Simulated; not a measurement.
# One crystal, many levels of theory: SiS2 (1T monolayer)

Wanted: a ladder of band gaps for SiS2 (1T monolayer), cheapest first.

Calculated with an electronic-structure code; density functionals, hybrids and G0W0, plane waves, PAW.

**1. Starting point**

The cell holds 3 atoms: 1 Si and 2 S. Its edges and angles: a = 3.301 Å, b = 3.301 Å, c = 28.500 Å, α = 90.0°, β = 90.0°, γ = 120.0°. Vacuum lies along c.

The structure was relaxed with PBE. The runs that relaxed it are not among those shown. The Coulomb interaction is cut off across the vacuum.

**2. PBE on the 6×6×1 mesh**

The cheap functional maps the bands first; the places of the edges decide which points the dearer methods must see.

This step: DFT, PBE, plane waves, PAW; PAW set soft_1.

Input file input.yaml:

```yaml
crystal:
  lattice:
    - [3.3007335423, 0.0, 0.0]
    - [-1.6503667711, 2.8585190987, 0.0]
    - [0.0, 0.0, 28.5]
  atoms:
    - { symbol: Si, position: [0.0, 0.0, 0.5] }
    - { symbol: S, position: [0.3333333333, 0.6666666667, 0.5464422457] }
    - { symbol: S, position: [0.6666666667, 0.3333333333, 0.4535577543] }
  periodic: [true, true, false]
kpoints:
  mp_grid: { grid: [6, 6, 1] }
  band_path:
    path:
      - [0, 0, 0]
      - [0.5, 0, 0]
      - [0.3333333333333, 0.3333333333333, 0]
      - [0, 0, 0]
    npoints: 10
hamiltonian:
  xc: pbe
  pseudopotentials: { kind: paw, paw: { folder: soft_1 } }
scf:
  occupations: { method: fermi_dirac, width: 0.02 }
  n_extra_bands: 5
output:
  eigenvalues: true
  write_density: true
  write_potential: true
  elf: true
  volumetric_format: npy
```

Launch:

```bash
$ dft run input.yaml --threads 4 --pin off --max-ram 17510MiB --backend cpu --events-out ev --progress --plain --runs-dir out
```

Numbers of over 12 decimals in the logs are rounded to 6 here.

Output:

```text
scf.n_extra_bands = 5 over 8 filled bands (N_el = 16.0): the run solves 13 bands
Engine: dft, aarch64-unknown-linux-gnu
Pseudopotentials: kind: paw
Pseudopotential: Si, paw, valence charge 4, recommended cutoff 420 eV (normal), soft_1/Si.paw
Pseudopotential: S, paw, valence charge 6, recommended cutoff 420 eV (normal), soft_1/S.paw
Functional definition: PBE
  parameter kappa = 0.804
  parameter beta = 0.066725
  exchange = pbe_x(kappa = kappa, mu = beta*pi^2/3)
  correlation = pbe_c(beta = beta)
Crystal: 3 atoms, lattice volume = 268.903 Å³
Basis set: ecut = 420 eV, 5363 PW (Γ)
Bands: 13, of which v1, the nominal top of the filled ones, is band 8 counted from 1 (7 counted from 0)
Symmetry: 12 space group operations
Space group: P-3m1 (ITA 164), of the structure as read, at distance tolerance 6.5e-5 Å
k-points: 7 of 36
Non-local potential: Si, projectors of the file, l = 0: 2, l = 1: 2, l = 2: 1
Non-local potential: S, projectors of the file, l = 0: 2, l = 1: 2, l = 2: 1
PAW form: soft (Blöchl's): semilocal exchange-correlation on the pseudo side does not see the compensation charge
PAW one-centre angular grid: Si, 110 points (default); XC on 64 Gauss nodes
PAW one-centre angular grid: S, 110 points (default); XC on 64 Gauss nodes
Initial density: superposition of atomic densities (neutral atoms: chi_scale 0, normalization atom)
Initial wavefunctions: pseudopotential atomic-orbital guess
Functional: x = pbe(κ = 0.804, μ = 0.219515), c = pbe(β = 0.066725)
SCF iter   1: F=—  HF=-2441.861257 eV  |F-HF|=—  |Δ(HF+E_count)|=         —  Δρ=1.96e-2  dr2=1.02e0  ethr=3.10e-3  ⟨swp⟩=17.6  Hψ=1291  notcnv=0
preconditioner: auto → none  [insulator: Δε(μ)=1.757 eV  Ē_g=11.423 eV  σ=0.020 eV  W_gap=1.00  n_scr=14 (ndim 8)  ℏωp=9.1 eV  f_vac=0.754  D(μ)=0.00/eV (n_scr^D=0)  ε∞_Penn≈1.6]
SCF iter   2: F=—  HF=-2441.591502 eV  |F-HF|=—  |Δ(HF+E_count)|=   2.70e-1  Δρ=8.12e-3  dr2=9.59e-2  ethr=3.10e-3  ⟨swp⟩=3.4  Hψ=250  notcnv=0  defer=7
SCF iter   3: F=—  HF=-2441.585306 eV  |F-HF|=—  |Δ(HF+E_count)|=   6.20e-3  Δρ=2.86e-3  dr2=1.48e-2  ethr=6.00e-4  ⟨swp⟩=2.7  Hψ=148  notcnv=0  defer=7
SCF iter   4: F=—  HF=-2441.586643 eV  |F-HF|=—  |Δ(HF+E_count)|=   1.34e-3  Δρ=7.87e-4  dr2=7.32e-3  ethr=9.24e-5  ⟨swp⟩=4.1  Hψ=235  notcnv=0  defer=7
SCF iter   5: F=—  HF=-2441.584892 eV  |F-HF|=—  |Δ(HF+E_count)|=   1.75e-3  Δρ=2.40e-4  dr2=1.58e-4  ethr=4.57e-5  ⟨swp⟩=3.6  Hψ=181  notcnv=0  defer=8
SCF iter   6: F=—  HF=-2441.584939 eV  |F-HF|=—  |Δ(HF+E_count)|=   4.70e-5  Δρ=1.88e-4  dr2=2.15e-4  ethr=9.89e-7  ⟨swp⟩=4.0  Hψ=221  notcnv=0  defer=7
SCF iter   7: F=—  HF=-2441.584884 eV  |F-HF|=—  |Δ(HF+E_count)|=   5.42e-5  Δρ=2.52e-5  dr2=3.40e-6  ethr=9.89e-7  ⟨swp⟩=2.4  Hψ=131  notcnv=0  defer=7
SCF iter   8: F=—  HF=-2441.584895 eV  |F-HF|=—  |Δ(HF+E_count)|=   1.07e-5  Δρ=2.97e-6  dr2=2.00e-8  ethr=6.25e-10  ⟨swp⟩=13.6  Hψ=749  notcnv=0
SCF iter   9: F=-2441.584895 eV  HF=-2441.584895 eV  |F-HF|=1.26e-9  |Δ(HF+E_count)|=   3.42e-9  Δρ=1.17e-6  dr2=2.69e-9  ethr=1.25e-10  ⟨swp⟩=1.1  Hψ=297  notcnv=0
SCF 1 converged in 9 iterations: F = -2441.584895 eV  dr2 = 2.69e-9
[...]
NSCF: frozen V_eff on 31 k-points
WARN: The output density's exchange-correlation potential varies sharply where the density is thin. Do not read a vacuum level from v_tot or v_xc, or from such a field of the output density. On a cell that repeats whose density bears no net charge and no dipole along the vacuum's axis use v_es (v_loc + v_h of the components); under efield.dipole_correction with no amplitude use v_es + v_field, which holds any externa [...]
SCF converged after 9 iterations
Free energy (F): -2441.584895 eV
Harris-Foulkes:  -2441.584895 eV  (|F-HF|=1.26e-9)
Internal energy: -2441.584895 eV  (E = F + TS)
E sigma→0 (E₀):  -2441.584895 eV
Fermi energy:    -5.770805 eV
--- Per-component energies (eV) ---
  E_band       = -191.031802
  E_kinetic    = 256.317364
  E_local      = -14108.841437  (includes V_loc(G=0)·N_el)
  E_nonlocal   = 89.386040
  E_hartree    = 6903.871991
  E_xc         = -235.296499
  E_vxc        = -214.717198  (∫ρ·V_xc dr)
  E_paw        = -1728.480606  (= ΣΔE_a)
  E_vpaw       = -20.920392  (= ΣTr[D̂ρ^β])
  E_aug_tail   = 0.000032  (compensation charges beyond the density's cutoff)
  E_ewald      = 6381.458220
  E_smearing   = -0.000000  (= −TS)
  E_closure    = 0.000000  (closes the sum)
  Σ components = -2441.584895   (vs F -2441.584895, Δ=0.00e0)
--- Band table (eV; the first three rows and the last of 7) ---
  k-point 0: bands = [... 4 lower, -6.9061, -6.9061, -6.8500, -6.8500, -2.6393, -1.9370 (-1.9369°), -1.2748, -1.2748, ... 1 higher]
  k-point 1: bands = [... 4 lower, -8.0674, -7.9896, -7.4172, -6.4806, -2.8123, -1.0312 (-1.0312°), -0.5323 (-0.5323°), -0.2578, ... 1 higher]
  k-point 2: bands = [... 4 lower, -9.3245, -9.0593, -7.2938, -6.8425, -4.3634, -1.1404, -0.7458, 0.4031, ... 1 higher]
  k-point 6: bands = [... 4 lower, -11.2480, -10.7697, -7.4927, -7.4927, -3.3116, 0.0811, 0.0811, 1.3747, ... 1 higher]
  ° read free of the cell's end (the report's vacuum.weakly_bound_levels)
```

Wall time 1.6 s (4 threads of Arm Neoverse V1, shared host); peak memory 0.43 GiB; 5.5 s of CPU time.

Numbers from this step:

```yaml
filled_bands: 8
gap: 1.394 eV
valence_top_at: k = (0.150, 0.000, 0.000)
conduction_bottom_at: M
least_direct_gap: 1.984 eV
cell_height: 28.5 Å
thickness_between_outer_atoms: 2.647 Å
ionisation_potential_top_face: 6.469 eV
electron_affinity_top_face: 5.075 eV
```

The gap is indirect, with the least direct gap 0.59 eV higher.

**3. PBE+SOC on the 9×9×1 mesh**

Spin-orbit coupling can split or shift the edges; a non-collinear run measures by how much.

This step: DFT, PBE with spin-orbit coupling, plane waves, PAW; PAW set soft_1.

input.yaml: that of step 2 with these lines changed.

```diff
@@ -11,3 +11,3 @@
 kpoints:
-  mp_grid: { grid: [6, 6, 1] }
+  mp_grid: { grid: [9, 9, 1] }
   band_path:
@@ -21,11 +21,10 @@
   xc: pbe
-  pseudopotentials: { kind: paw, paw: { folder: soft_1 } }
+  pseudopotentials: { kind: paw_fr, paw: { folder: soft_1 } }
 scf:
-  occupations: { method: fermi_dirac, width: 0.02 }
-  n_extra_bands: 5
+  occupations: { method: fixed }
+  n_extra_bands: 10
+magnetization:
+  noncollinear: true
+  spin_orbit: true
 output:
   eigenvalues: true
-  write_density: true
-  write_potential: true
-  elf: true
-  volumetric_format: npy
```

Output:

```text
[...]
non-collinear run that drives no moment, with spin-orbit: no starting moment large enough to seed its density (crystal.atoms[].spin), no starting occupations that ask for one, no magnetisation constraint and no magnetic field, so the semilocal B_xc is pinned to zero
Crystal: 3 atoms, lattice volume = 268.903 Å³
Basis set: ecut = 420 eV, 5363 PW (Γ)
Bands: 26, of which v1, the nominal top of the filled ones, is band 16 counted from 1 (15 counted from 0)
Symmetry: 12 space group operations + 12 with time reversal
[...]
k-points: 12 of 81
Projection manifold: j_resolved (fully-relativistic pseudo-atomic orbitals)
[...]
SCF iter   1: F=—  HF=-2441.885438 eV  |F-HF|=—  |Δ(HF+E_count)|=         —  Δρ=1.95e-2  dr2=1.01e0  dr2_m=0.00e0 (ungated)  ethr=3.10e-3  |M|=0.00e0 ∫|m|=0.00e0 μB  |m|>n=0.0e0 m-floor=0.0e0 τ_xc=0.0e0  β_m=0.30  ⟨swp⟩=10.2  Hψ=1185  notcnv=0  defer=76
[...]
Absolute magnetization: 0.0000 μB (∫|m|)
  site 0: m = (+0.0000, +0.0000, +0.0000) μB, |m| = 0.0000 μB  (R = 0.96 Å)
  site 1: m = (+0.0000, +0.0000, +0.0000) μB, |m| = 0.0000 μB  (R = 0.96 Å)
  site 2: m = (+0.0000, +0.0000, +0.0000) μB, |m| = 0.0000 μB  (R = 0.96 Å)
Free energy (F): -2441.610488 eV
[...]
Internal energy: -2441.610488 eV  (E = F + TS)
E sigma→0 (E₀):  -2441.610488 eV
Fermi energy:    -6.487327 eV
[...]
--- Band table (eV; the first three rows and the last of 12) ---
  k-point 0: bands = [... 12 lower, -6.8821, -6.8821, -6.8244, -6.8244, -2.6437, -2.6437, -1.9424 (-1.9424°), -1.9424 (-1.9424°), ... 6 higher]
  k-point 1: bands = [... 12 lower, -7.3151, -7.3151, -6.4873, -6.4873, -2.4006, -2.4006, -1.4203 (-1.4203°), -1.4203 (-1.4203°), ... 6 higher]
  k-point 2: bands = [... 12 lower, -7.3549, -7.3549, -6.5756, -6.5756, -3.3591, -3.3591, -0.8755 (-0.8755°), -0.8755 (-0.8755°), ... 6 higher]
  k-point 11: bands = [... 12 lower, -7.5058, -7.5058, -7.4900, -7.4900, -3.3159, -3.3159, 0.0728, 0.0728, ... 6 higher]
  ° read free of the cell's end (the report's vacuum.weakly_bound_levels)
[key lines of the parts left out:]
SCF converged after 8 iterations
Magnetization: |M| = 0.0000 μB,  M = (+0.0000, +0.0000, +0.0000) μB
```

The job ended after 15 s (4 threads; peak memory 0.86 GiB; 59 s of CPU time).

This step gave:

```yaml
filled_bands: 16
gap: 1.395 eV
valence_top_at: k = (0.150, 0.000, 0.000)
conduction_bottom_at: M
least_direct_gap: 1.984 eV
cell_height: 28.5 Å
thickness_between_outer_atoms: 2.647 Å
ionisation_potential_top_face: 6.475 eV
electron_affinity_top_face: 5.079 eV
```

The gap is that of PBE.

**4. HSE06 on the 6×6×1 mesh**

The screened hybrid is the usual rung above semilocal functionals: a quarter of exact exchange, cut off beyond a few ångström.

This step: DFT, HSE06, plane waves, PAW; PAW set soft_1.

input.yaml, the sections that differ from step 3:

```yaml
kpoints:
  mp_grid: { grid: [6, 6, 1] }
  band_path:
    path:
      - [0.0, 0.0, 0.0]
      - [0.5, 0.0, 0.0]
      - [0.3333333333, 0.3333333333, 0.0]
      - [0.15, 0.0, 0.0]
    npoints: 1
hamiltonian:
  xc: hse06
  pseudopotentials: { kind: paw, paw: { folder: soft_1 } }
scf:
  occupations: { method: fixed }
  n_extra_bands: 5
  convergence: { dr2_threshold: 1.0e-10 }
# crystal, output: as in step 3
# magnetization: removed
```

Output:

```text
[...]
davidson cushion auto → on  (no smearing: the cushion is to keep the highest requested band from converging to the state above it; pin scf.eigensolver.cushion to override)
Crystal: 3 atoms, lattice volume = 268.903 Å³
Basis set: ecut = 420 eV, 5363 PW (Γ)
Bands: 13, of which v1, the nominal top of the filled ones, is band 8 counted from 1 (7 counted from 0)
Symmetry: 12 space group operations
[...]
k-points: 7 of 36
[...]
k-point 0: bands = [... 4 lower, -7.5386, -7.5386, -7.5193, -7.5193, -2.1810, -1.4974, -0.7373, -0.7373, ... 1 higher]
  k-point 1: bands = [... 4 lower, -8.8251, -8.7103, -8.1879, -7.0934, -2.3973, -0.6117, 0.0398, 0.0723, ... 1 higher]
  k-point 2: bands = [... 4 lower, -10.2365, -9.9184, -8.0490, -7.4835, -4.0723, -0.7348, -0.2692, 1.0859, ... 1 higher]
  k-point 6: bands = [... 4 lower, -12.3192, -11.8062, -8.2402, -8.2402, -2.9296, 0.6091, 0.6091, 2.0723, ... 1 higher]
  the weakly bound empty levels are not read free of the cell's end (exact_exchange)
[key lines of the parts left out:]
Free energy (F): -2443.164060 eV
Fermi energy:    -7.093437 eV
```

Run time: 37 s. Hardware: 4 threads; peak memory 2.7 GiB.

This step gave:

* gap: 2.253 eV
* valence top at: k = (0.150, 0.000, 0.000)
* conduction bottom at: M
* least direct gap: 2.892 eV
* ionisation potential (top face): 7.082 eV
* electron affinity (top face): 4.830 eV

The gap stands +0.86 eV against PBE.

**5. PBE0 on the 6×6×1 mesh**

PBE0 differs from HSE06 by long-range exchange, so the pair shows what that tail is worth.

This step: DFT, PBE0, plane waves, PAW; PAW set soft_1.

input.yaml: that of step 4 with these lines changed.

```diff
@@ -20,3 +20,3 @@
 hamiltonian:
-  xc: hse06
+  xc: pbe0
   pseudopotentials: { kind: paw, paw: { folder: soft_1 } }
@@ -25,3 +25,2 @@
   n_extra_bands: 5
-  convergence: { dr2_threshold: 1.0e-10 }
 output:
```

Output:

```text
[...]
Crystal: 3 atoms, lattice volume = 268.903 Å³
Basis set: ecut = 420 eV, 5363 PW (Γ)
Bands: 13, of which v1, the nominal top of the filled ones, is band 8 counted from 1 (7 counted from 0)
Symmetry: 12 space group operations
[...]
k-points: 7 of 36
[...]
SCF iter   5: F=-2441.585476 eV  HF=-2441.585494 eV  |F-HF|=1.74e-5  |Δ(HF+E_count)|=   3.09e-3  Δρ=2.00e-4  dr2=8.19e-5  ethr=8.05e-5  ⟨swp⟩=3.1  Hψ=261  notcnv=0
[...]
k-point 0: bands = [... 4 lower, -7.9019, -7.9019, -7.8913, -7.8913, -1.8408, -1.1490, -0.3671, -0.3671, ... 1 higher]
  k-point 1: bands = [... 4 lower, -9.2059, -9.0942, -8.5805, -7.4553, -2.0379, -0.2856, 0.2849, 0.4518, ... 1 higher]
  k-point 2: bands = [... 4 lower, -10.6438, -10.3049, -8.4358, -7.8538, -3.7220, -0.3791, 0.0960, 1.4730, ... 1 higher]
  k-point 6: bands = [... 4 lower, -12.7426, -12.2196, -8.6259, -8.6259, -2.5618, 0.9832, 0.9832, 2.4612, ... 1 higher]
  the weakly bound empty levels are not read free of the cell's end (exact_exchange)
[key lines of the parts left out:]
Free energy (F): -2443.726421 eV
Fermi energy:    -7.455266 eV
```

Elapsed: 33 s, on 4 threads; peak memory 2.7 GiB.

This step gave:

```yaml
gap: 2.959 eV
valence_top_at: k = (0.150, 0.000, 0.000)
conduction_bottom_at: M
least_direct_gap: 3.610 eV
ionisation_potential_top_face: 7.443 eV
electron_affinity_top_face: 4.484 eV
```

The gap stands +1.56 eV against PBE.

(Part 1 of 2 ends here.)

[Paths, hosts, dates, memory and timing lines, banners, echoed tables and standing remarks are left out of the program output.]

[Logs are printed without paths, hosts, clocks, repeated set-up lines and the standing remarks that a program may print on its own settings, such as how far it seeks lower states.]

[Runs of the session that timed out or met a known fault of the program may be left out.]

[Cells called generated may have been cut or substituted from an entry of the Crystallography Open Database or the Materials Project.]

[Hosts, paths, dates, database ids (printed as entryN), source tags and the programs' standing remarks are cut or masked in the printed files.]
